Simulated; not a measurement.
## 1T-GeClBr under 2H-CrSSe, AA': gap against applied field, fitted and tested on a withheld row

System: 1T-GeClBr under 2H-CrSSe, AA', 1 Br, 1 Ge, 1 Cl, 1 Se, 1 Cr and 1 S in the cell. Cell as run: a = 3.290, b = 3.290, c = 27.542 Å, angles 90.0, 90.0, 120.0°, 6 atoms. From the study “Stack of 1T-GeClBr under 2H-CrSSe, upper layer turned by 180° in a perpendicular field”.

Method: plane-wave DFT, PBEsol-D3(BJ), built-in PAW; response to a field along the normal, atoms held. The program's warnings: xc potential rough in thin density. Semilocal functionals give gaps that are too small, and excitons are not included. The main runs have no spin polarisation; a magnetic state could lie lower and would change these results. Spin-orbit coupling is left out.

The smaller of the gaps on the path and on the k-mesh, counted as 0 under 0.03 eV.

The table, with one value held back:

| applied field (V/Å) | gap (eV) |
| --- | --- |
| -0.2 | 0.0891 |
| -0.1 | 0.0854 |
| 0 | 0.0812 |
| 0.1 | ? |
| 0.2 | 0.0717 |
| 0.35 | 0.0637 |

Fit the rows given and predict the gap at applied field = 0.1 V/Å.

**Law.** A field shifts band edges to first order where they sit on different layers and to second order through mixing, so the gap is fitted as a parabola in the field. In symbols, E_g = c0 + c1 F + c2 F², with gap in eV.

**Fit.** Least squares on 5 rows gives c0 = 0.081192, c1 = -0.043465 and c2 = -0.018783.

| applied field (V/Å) | computed | fit | computed − fit |
| --- | --- | --- | --- |
| -0.2 | 0.0891 | 0.08913 | -0.00003 |
| -0.1 | 0.0854 | 0.08535 | 0.00005 |
| 0 | 0.0812 | 0.08119 | 0.00001 |
| 0.2 | 0.0717 | 0.07175 | -0.00005 |
| 0.35 | 0.0637 | 0.06368 | 0.00002 |

The linear term is -0.0435 eV per V/Å and the quadratic one -0.0188 eV per (V/Å)².

**Prediction.** At applied field = 0.1 V/Å the law predicts 0.07666 eV. The computed value is 0.0766 eV, within one unit of its last digit of the prediction. The row lies between fitted rows, so this is an interpolation. The miss is of the size of the rounding of the printed values.

Wall times in the study that this comes from, which may hold more runs than are used here (PBEsol-D3(BJ), CrGeSeSBrCl, 6 atoms, k-mesh 18×18×1, cutoff 420 eV), all on 4 threads of Arm Neoverse V2, shared host:

| run | runs | wall time |
| --- | --- | --- |
| SCF, bands and DOS | 2 | 26 to 29 s each |
| SCF and bands | 4 | 19 s each |

[Hosts, paths, dates, database ids (printed as entryN), source tags and the programs' standing remarks are cut or masked in the printed files.]

[Maps of the electrostatic potential energy from the program leave out the sawtooth potential of an applied field or a dipole correction, so their vacuum need not be flat; planar profiles and work functions include it.]
